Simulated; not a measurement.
# Is Ti-W-W-Ti stack of (111) layers a stable metal?, part 2 of 2

Question: is the lattice of Ti-W-W-Ti stack of (111) layers stable, and if so, what are its coupling constant and resistivity?

DFT PBEsol, scalar-relativistic, plane waves, PAW; PAW set soft_1.

So far: Set-up; Relaxing cell and atoms; Relaxing tightly for phonons.

**4. Lattice stability: q 2×2×1, k 6×6×1**

Couplings are defined for a stable lattice alone, so phonons come first.

input.yaml reads:

```yaml
crystal:
  lattice:
    - [2.760506724, 0.0, 0.0]
    - [-1.380253362, 2.3906689503, 0.0]
    - [0.0, 0.0, 37.5918017562]
  atoms:
    - { symbol: Ti, position: [0.0, 0.0, 0.1419822621] }
    - { symbol: W, position: [0.3333333333, 0.6666666667, 0.2058158707] }
    - { symbol: W, position: [0.6666666667, 0.3333333333, 0.2702427156] }
    - { symbol: Ti, position: [0.0, 0.0, 0.3340763242] }
  periodic: [true, true, false]
kpoints:
  mp_grid: { grid: [6, 6, 1] }
hamiltonian:
  xc: pbesol
  pseudopotentials: { kind: paw, paw: { folder: soft_1 }, xc_functional: pbe }
scf:
  occupations: { method: methfessel_paxton, width: 0.2 }
output:
  eigenvalues: true
phonons:
  method: dfpt
  qmesh: [2, 2, 1]
  temperatures: { t_max: 1000, t_step: 50 }
  qpath:
    path:
      - [0.0, 0.0, 0.0]
      - [0.5, 0.0, 0.0]
      - [0.33333333, 0.33333333, 0.0]
      - [0.0, 0.0, 0.0]
    npoints: 10
```

Launch:

```console
> dft run input.yaml --threads 4 --pin off --max-ram 12288MiB --backend cpu --events-out ev --progress --plain --runs-dir out
```

Numbers of over 12 decimals in the logs are rounded to 6 here.

The log of the run:

```text
Warning: crystal.symmetry: narrowed to the stabiliser of the run's FFT grids — unitary ops 12 → 6. A phonons.method: dfpt run fills in the rows of the dynamical matrix that it does not solve by its symmetry operations, which is exact only for operations that map its FFT grids onto themselves: filled in by any other, the frequencies could depend on the order in which like atoms are typed, or, by more than the grids' own error, on where the crystal sits among the grids' points. Excluded: 6 operations. The run can therefore solve more perturbations, solve them on more k-points, or both, and cost more. [rest of the remark cut]
[...]
Crystal: 4 atoms, lattice volume = 248.086 Å³
Basis set: ecut = 420 eV, 4859 PW (Γ), exchange–correlation on 40×40×512 points (8 copies of the dense FFT grid, shifted against one another)
Bands: 32, of which v1, the nominal top of the filled ones, is band 26 counted from 1 (25 counted from 0)
Symmetry: 12 space group operations
k-points: 7 of 36 (irreducible under 6 space group operations, time reversal used)
[...]
SCF iter   1: F=—  HF=-25462.246388 eV  |F-HF|=—  |Δ(HF+E_count)|=         —  Δρ=3.30e-2  dr2=1.49e1  ethr=3.10e-3  ⟨swp⟩=14.4  Hψ=3561  notcnv=0
automatic band count: the SCF goes on with 38 bands, as 32 were too few: they end inside the smearing window of the response
[...]
SCF iter   2: F=—  HF=-25463.218423 eV  |F-HF|=—  |Δ(HF+E_count)|=   9.72e-1  S|Δr|=    0.00e0  Δρ=3.38e-2  dr2=5.70e1  ethr=3.10e-3  ⟨swp⟩=6.1  Hψ=881  notcnv=0  defer=18  recentre
[...]
SCF iter  15: F=-25459.953500 eV  HF=-25459.953500 eV  |F-HF|=1.02e-10  |Δ(HF+E_count)|=   1.20e-9  S|Δr|=    0.00e0  Δρ=4.85e-8  dr2=6.99e-12  ethr=1.00e-12  ⟨swp⟩=24.6  Hψ=2355  notcnv=0
SCF 1 converged in 15 iterations: F = -25459.953500 eV  dr2 = 6.99e-12
[...]
phonons: the bands overlap, so this run is a metal and interpolates without the dipole-dipole term. If the crystal is really an insulator or semiconductor, its LO-TO splitting is missing
NSCF: frozen V_eff on 7 k-points
[...]
DFPT response loops at q = (0, 0, 0) (fractional): preconditioner auto → none (partly filled bands, converged f_vac=0.687); β = 0.50; Broyden in place of MSR1
[...]
SCF converged after 15 iterations
Stability not checked: this state was not tested for a lower state beside it, because cold or Methfessel-Paxton smearing, or corrected tetrahedra, fill the levels in a way that the test cannot read (fill_not_monotonic; see scf.lower_state_search)
Free energy (F): -25459.953500 eV
[...]
Internal energy: -25459.959584 eV  (E = F + TS)
E sigma→0 (E₀):  -25459.955021 eV
Entropy (-TS):   0.006085 eV (1.521 meV/atom)
Fermi energy:    -4.459420 eV
[...]
--- Band table (eV; the first three rows and the last of 7) ---
  k-point 0: bands = [... 22 lower, -5.0306, -5.0306, -4.7846, -4.7846, -4.7822, -4.7267, -4.4814, -3.5956, ... 8 higher]
  k-point 1: bands = [... 22 lower, -5.9417, -5.4204, -5.0198, -4.4080, -4.3730, -4.1618, -3.9998, -3.8922, ... 8 higher]
  k-point 2: bands = [... 22 lower, -5.7387, -5.4274, -4.8856, -4.5981, -4.2288, -3.9734, -3.9298, -2.7783, ... 8 higher]
  k-point 6: bands = [... 22 lower, -6.3270, -5.1653, -5.1653, -4.4183, -4.4183, -4.3303, -4.3303, -3.4937, ... 8 higher]
  ° read free of the cell's end (the report's vacuum.weakly_bound_levels)
--- Phonons (Γ-DFPT): 8 representative perturbations + reference (Σ response iterations 40) ---
  ASR residual: 8.573e-5 → 0.000e0 eV/Å²; symmetrization residual: 2.902e-5 eV/Å²
  The last average, over the group as it would stand without the narrowing to the FFT grids, took up to 2.508e-5 eV/Å² of the zone centre's force constants
  ASR residual per site (eV/Å²): 1.42e-5 5.70e-5 8.57e-5 6.36e-5
  Γ frequencies (cm⁻¹): -93.37 -93.37 -53.85 -53.85 -31.22 -31.22 0.00 0.00 0.00 129.10 213.64 231.62
--- Phonons (arbitrary-q DFPT): 2 irreducible q on the 2×2×1 mesh ---
  q = [0.0000, 0.0000, 0.0000] (star 1, of the zone-centre solve; hermiticity 3.82e-6, symmetrization 8.08e-13, taken by the last average 1.65e-6): -93.37 -93.37 -53.85 -53.85 -31.22 -31.22 -0.00 0.00 0.00 129.10 213.64 231.62
  q = [0.0000, -0.5000, 0.0000] (star 3, 12 solved perturbations on 13 of 36 k-point pairs; hermiticity 7.14e-6, symmetrization 1.23e-6, taken by the last average 9.10e-7): 65.81 71.91 77.99 83.33 119.70 130.96 132.59 144.87 194.42 201.62 215.86 238.25
  sum rule: each row above includes the acoustic sum rule's correction from the zone centre's row sums; it moved no ω² by more than (0.60 cm⁻¹)²
  mesh force constants: q→R imaginary residual 1.41e-17; ASR residual 8.573e-5 → 0.000e0 eV/Å²; symmetrization residual 1.421e-14 eV/Å²
  interpolated dispersion: 31 rows × 12 modes
  density of states and harmonic sums: on the 26×26×1 q-mesh, interpolated from the force constants of a 2×2×1 supercell (no non-analytic term)
  largest difference from the sums on the solved wave vectors: F 3.03e-1 eV, S 4.22e-4 and C_V 1.19e-4 eV/K
  zero-point energy: 0.091552 eV/cell   skipped modes (ω ≤ 0): 77, of them read as no rigid motion or as one in doubt: 74 (8.698e-1 modes/cell left out, lowest -93.37 cm⁻¹)   left out of the sums: 7.29e-2 of the cell's modes: C_V's classical limit lies that fraction below 3 k_B per atom; for a crystal, a wire or a layer, F and S can be off by more, and a phonons.interpolated_qmesh denser along its periods is the remedy for the sampling
```

Run time: 1.9 min. Hardware: 4 threads of Arm Neoverse V1, shared host; peak memory 1.1 GiB; 7 min of CPU time.

Numbers from this step:

```yaml
share_of_imaginary_modes_in_the_plain_interpolation_between_solved_wavevectors: 0.0737
highest_frequency_solved_or_plainly_interpolated: 238.2 cm⁻¹
```

Solved on the 2×2×1 mesh alone; all other wavevectors are interpolated. The phonon branches at the labelled points (cm⁻¹):

```csv
point,branch 1,branch 2,branch 3,branch 4,branch 9,branch 10,branch 11,branch 12
Γ,-93,-93,-54,-54,0,129,214,232
halfway,-38,-32,42,83,147,170,192,203
M,66,72,78,83,194,202,216,238
halfway,67,80,97,110,190,195,209,228
K,68,91,108,108,187,188,206,206
halfway,-31,64,70,84,158,174,192,194
Γ,-93,-93,-54,-54,0,129,214,232
```

Among the solved wavevectors the lowest mode, translations apart, is -93.4 cm⁻¹, imaginary.

**5. Lattice stability: q 3×3×1, k 9×9×1**

An imaginary mode on so few k-points may come from the sampling, so the phonons are repeated with another q and k mesh.

Edit input.yaml of step 4 so:

```diff
@@ -12,3 +12,3 @@
 kpoints:
-  mp_grid: { grid: [6, 6, 1] }
+  mp_grid: { grid: [9, 9, 1] }
 hamiltonian:
@@ -22,3 +22,3 @@
   method: dfpt
-  qmesh: [2, 2, 1]
+  qmesh: [3, 3, 1]
   temperatures: { t_max: 1000, t_step: 50 }
```

The log of the run:

```text
[...]
Crystal: 4 atoms, lattice volume = 248.086 Å³
Basis set: ecut = 420 eV, 4859 PW (Γ), exchange–correlation on 40×40×512 points (8 copies of the dense FFT grid, shifted against one another)
Bands: 32, of which v1, the nominal top of the filled ones, is band 26 counted from 1 (25 counted from 0)
Symmetry: 12 space group operations
k-points: 12 of 81 (irreducible under 6 space group operations, time reversal used)
[...]
SCF iter   1: F=—  HF=-25462.210642 eV  |F-HF|=—  |Δ(HF+E_count)|=         —  Δρ=3.33e-2  dr2=1.54e1  ethr=3.10e-3  ⟨swp⟩=14.8  Hψ=6251  notcnv=0
[...]
SCF iter  15: F=-25459.906327 eV  HF=-25459.906327 eV  |F-HF|=1.27e-10  |Δ(HF+E_count)|=  3.89e-10  S|Δr|=    0.00e0  Δρ=1.75e-8  dr2=2.73e-12  ethr=1.00e-12  ⟨swp⟩=24.0  Hψ=3868  notcnv=0
SCF 1 converged in 15 iterations: F = -25459.906327 eV  dr2 = 2.73e-12
[...]
SCF converged after 15 iterations
[...]
Free energy (F): -25459.906327 eV
[...]
Internal energy: -25459.896784 eV  (E = F + TS)
E sigma→0 (E₀):  -25459.903941 eV
Entropy (-TS):   -0.009543 eV (-2.386 meV/atom)
Fermi energy:    -4.504025 eV
Step filling:    the computed levels leave a gap of 0.0028 eV = 0.0 smearing widths at the electron count; against every level under it full and every level over it empty, smearing changes F+E_penalty+E_count by -7.023 meV and its σ→0 estimate by -4.637 meV
[...]
--- Band table (eV; the first three rows and the last of 12) ---
  k-point 0: bands = [... 22 lower, -4.9948, -4.9948, -4.7892, -4.7495, -4.7495, -4.7340, -4.4668, -3.5936, ... 8 higher]
  k-point 1: bands = [... 22 lower, -5.5595, -5.1349, -4.8908, -4.5232, -4.5023, -4.4780, -4.3196, -3.9058, ... 8 higher]
  k-point 2: bands = [... 22 lower, -6.0173, -5.5884, -5.0271, -4.5681, -4.3761, -4.3066, -3.6461, -3.5817, ... 8 higher]
  k-point 11: bands = [... 22 lower, -6.3047, -5.1448, -5.1448, -4.4161, -4.4161, -4.3351, -4.3351, -3.4588, ... 8 higher]
  ° read free of the cell's end (the report's vacuum.weakly_bound_levels)
[...]
ASR residual: 1.817e-4 → 0.000e0 eV/Å²; symmetrization residual: 2.193e-5 eV/Å²
[...]
ASR residual per site (eV/Å²): 1.25e-5 3.43e-5 1.82e-4 2.27e-5
[...]
--- Phonons (arbitrary-q DFPT): 3 irreducible q on the 3×3×1 mesh ---
[...]
q = [0.3333, 0.3333, 0.0000] (star 2, 8 solved perturbations in 256 linear systems a pass and spin channel, the states on 45 of 81 k-point pairs; hermiticity 1.20e-6, symmetrization 1.71e-7, taken by the last average 5.26e-6): -67.68 36.21 62.19 62.19 131.44 131.44 142.90 151.55 151.55 166.22 188.69 188.69
[...]
interpolated dispersion: 31 rows × 12 modes
[...]
```

It took 6.1 min on 4 threads; peak memory 1.5 GiB; 23 min of CPU time.

This step gave:

| Property | Result |
| --- | --- |
| share of imaginary modes in the plain interpolation between solved wavevectors | 0.2283 |
| highest frequency, solved or plainly interpolated | 221.9 cm⁻¹ |

Solved on the 3×3×1 mesh alone; all other wavevectors are interpolated. The phonon branches at the labelled points (cm⁻¹):

```csv
point,branch 1,branch 2,branch 3,branch 4,branch 9,branch 10,branch 11,branch 12
Γ,-91,-91,-64,-64,0,118,208,222
halfway,-70,-70,-44,-26,144,157,212,212
M,-58,-15,14,43,193,198,201,220
halfway,-52,-30,47,65,182,184,193,207
K,-68,36,62,62,152,166,189,189
halfway,-80,-70,27,42,147,161,208,212
Γ,-91,-91,-64,-64,0,118,208,222
```

The modes has structure finer than the step of the table below, so its rows give means over 10 cm⁻¹, whole bins alone (the curve runs from -101 to 238 cm⁻¹). Peaks (cm⁻¹: height): Ti -60.7: 0.0516, 29.1: 0.0171, 71.8: 0.0419, 97.5: 0.0329, 191.5: 0.0439, 210.8: 0.0725; W -58.6: 0.0308, 69.7: 0.0332, 97.5: 0.0463, 127.4: 0.0295, 178.7: 0.0325, 191.5: 0.0297, 212.9: 0.0338.

Phonopy on the run's constants, 21x21x1 mesh, Gaussian sigma 2.4 cm⁻¹. Table of modes by wavenumber; means over each step; values in 1/cm⁻¹/cell:

```csv
wavenumber (cm⁻¹),Ti,W
-90,0.00653,0.00199
-80,0.0198,0.0148
-70,0.0288,0.0188
-60,0.0442,0.0268
-50,0.0233,0.0137
-40,0.0164,0.0105
-30,0.0126,0.00880
-20,0.0114,0.00813
-10,0.00318,0.00415
0,9.6e-4,0.00205
10,0.00251,0.00488
20,0.00648,0.0115
30,0.0123,0.0118
40,0.0127,0.0168
50,0.0225,0.0195
60,0.0251,0.0244
70,0.0354,0.0304
80,0.0139,0.0183
90,0.0177,0.0265
100,0.0283,0.0397
110,0.0189,0.0235
120,0.0188,0.0238
130,0.0211,0.0267
140,0.0152,0.0230
150,0.00767,0.0182
160,0.00631,0.0193
170,0.00918,0.0272
180,0.0129,0.0289
190,0.0351,0.0280
200,0.0350,0.0242
210,0.0567,0.0277
220,0.0188,0.0158
230,2.6e-4,2.9e-4
```

No LO-TO term; unit eigenvectors of the mass-weighted matrix. The modes at Γ (shares of kinetic energy by element, %) (negative means imaginary):

```csv
mode,frequency (cm⁻¹),symmetry,Ti %,W %
1,-91.3,Eu,79,21
2,-91.3,Eu,79,21
3,-63.5,Eg,100,0
4,-63.5,Eg,100,0
5,-35.1,Eg,0,100
6,-35.1,Eg,0,100
7,0.0,unnamed,21,79
8,0.0,unnamed,21,79
9,0.0,unnamed,21,79
10,118.2,A1g,55,45
11,207.5,A2u,79,21
12,221.9,A1g,45,55
```

Displacements in mode 1 (-91.3 cm⁻¹), the largest set to 1:
```
Ti1 -0.54  1.00  0.00
W2   0.14 -0.26  0.00
W3   0.14 -0.26  0.00
Ti4 -0.54  1.00  0.00
```

Displacements in mode 11 (207.5 cm⁻¹), the largest set to 1:
```
Ti1  0.00  0.00  1.00
W2   0.00  0.00 -0.26
W3   0.00  0.00 -0.26
Ti4  0.00  0.00  1.00
```

Among the solved wavevectors the lowest mode, translations apart, is -91.3 cm⁻¹, imaginary.

**6. Phonons by linear response: Fermi–Dirac smearing of 0.3 eV**

The phonons are repeated on the same meshes with a wide Fermi–Dirac smearing, to see whether the soft mode comes from sharp features of the Fermi surface.

Edit input.yaml of step 5 so:

```diff
@@ -17,3 +17,3 @@
 scf:
-  occupations: { method: methfessel_paxton, width: 0.2 }
+  occupations: { method: fermi_dirac, width: 0.3 }
 output:
```

The log of the run:

```text
[...]
band count auto-derived: 37 (N_el = 52.0; filled up to band 26; 32 by the electrons, moments and atoms)
[...]
Crystal: 4 atoms, lattice volume = 248.086 Å³
Basis set: ecut = 420 eV, 4859 PW (Γ), exchange–correlation on 40×40×512 points (8 copies of the dense FFT grid, shifted against one another)
Bands: 37, of which v1, the nominal top of the filled ones, is band 26 counted from 1 (25 counted from 0)
Symmetry: 12 space group operations
k-points: 12 of 81 (irreducible under 6 space group operations, time reversal used)
[...]
SCF iter   1: F=—  HF=-25463.001992 eV  |F-HF|=—  |Δ(HF+E_count)|=         —  Δρ=3.13e-2  dr2=1.33e1  ethr=3.10e-3  ⟨swp⟩=18.8  Hψ=8561  notcnv=0  defer=21
[...]
SCF iter  14: F=-25460.884043 eV  HF=-25460.884043 eV  |F-HF|=2.15e-10  |Δ(HF+E_count)|=  2.80e-10  Δρ=1.28e-8  dr2=3.60e-13  ethr=1.00e-12  ⟨swp⟩=25.0  Hψ=4697  notcnv=0
SCF 1 converged in 14 iterations: F = -25460.884043 eV  dr2 = 3.60e-13
[...]
SCF converged after 14 iterations
Free energy (F): -25460.884043 eV
[...]
Internal energy: -25459.086819 eV  (E = F + TS)
E sigma→0 (E₀):  -25459.985431 eV
Entropy (-TS):   -1.797225 eV (-449.306 meV/atom)
Fermi energy:    -4.568576 eV
[...]
--- Band table (eV; the first three rows and the last of 12) ---
  k-point 0: bands = [... 22 lower, -5.0330, -5.0330, -4.7879, -4.7879, -4.7866, -4.7250, -4.4840, -3.5599, ... 18 higher]
  k-point 1: bands = [... 22 lower, -5.5939, -5.1573, -4.9088, -4.5605, -4.4973, -4.4753, -4.3569, -3.8762, ... 18 higher]
  k-point 2: bands = [... 22 lower, -6.0374, -5.5960, -5.0394, -4.5563, -4.3609, -4.2872, -3.6356, -3.6077, ... 18 higher]
  k-point 11: bands = [... 22 lower, -6.3430, -5.1537, -5.1537, -4.3838, -4.3838, -4.3089, -4.3089, -3.4918, ... 18 higher]
  ° read free of the cell's end (the report's vacuum.weakly_bound_levels)
[...]
ASR residual: 4.131e-3 → 0.000e0 eV/Å²; symmetrization residual: 5.955e-6 eV/Å²
[...]
ASR residual per site (eV/Å²): 4.13e-3 1.96e-3 1.96e-3 4.13e-3
[...]
--- Phonons (arbitrary-q DFPT): 3 irreducible q on the 3×3×1 mesh ---
[...]
interpolated dispersion: 31 rows × 12 modes
[...]
```

The job ended after 6.3 min (4 threads; peak memory 1.6 GiB).

This step gave:

```
share of imaginary modes in the plain interpolation between solved wavevectors : 0.0986
highest frequency, solved or plainly interpolated                              : 237.9 cm⁻¹
```

Solved on the 3×3×1 mesh alone; all other wavevectors are interpolated. Phonon branches along the path, in cm⁻¹:

```csv
point,branch 1,branch 2,branch 3,branch 4,branch 9,branch 10,branch 11,branch 12
Γ,-60,-60,-50,-50,0,114,196,215
halfway,-50,-43,39,74,148,156,208,211
M,3,58,62,71,201,207,236,238
halfway,54,62,82,100,191,196,227,228
K,69,75,94,94,192,192,208,208
halfway,-58,41,66,85,154,160,211,211
Γ,-60,-60,-50,-50,0,114,196,215
```

Among the solved wavevectors the lowest mode, translations apart, is -60.4 cm⁻¹, imaginary.

Between step 5 and this run (occupations Fermi-Dirac and smearing width 0.3 eV) the value for the lowest frequency on the path moves from -91.3 cm⁻¹ to -60.4 cm⁻¹.

**7. Summary of results**

| Item | Value |
| --- | --- |
| phonon run of the rows without a label of their own | PBEsol, q 3×3×1, k 9×9×1 |
| softest mode on the q mesh | -91.3 cm⁻¹ at q = (0, 0, 0) |
| highest frequency, solved or plainly interpolated | 222 cm⁻¹ |

In words: The lattice is dynamically unstable at this level: a mode at q = (0, 0, 0) is imaginary, 91.3i cm⁻¹, so no harmonic coupling constant or resistivity is defined for this structure. These meshes are coarse, and single modes of a metal can move by tens of cm⁻¹ with the k mesh. Spin–orbit coupling, left out here, matters for W. The phonon runs are not spin-polarised. The PAW files were made for PBE; under other functionals the run regenerates their frozen core. The structure was built by hand as an ordered model, and its stability against other phases was not tested.

[Logs are printed without paths, hosts, clocks, repeated set-up lines and the standing remarks that a program may print on its own settings, such as how far it seeks lower states.]

[Hosts, paths, dates, database ids (printed as entryN), source tags and the programs' standing remarks are cut or masked in the printed files.]
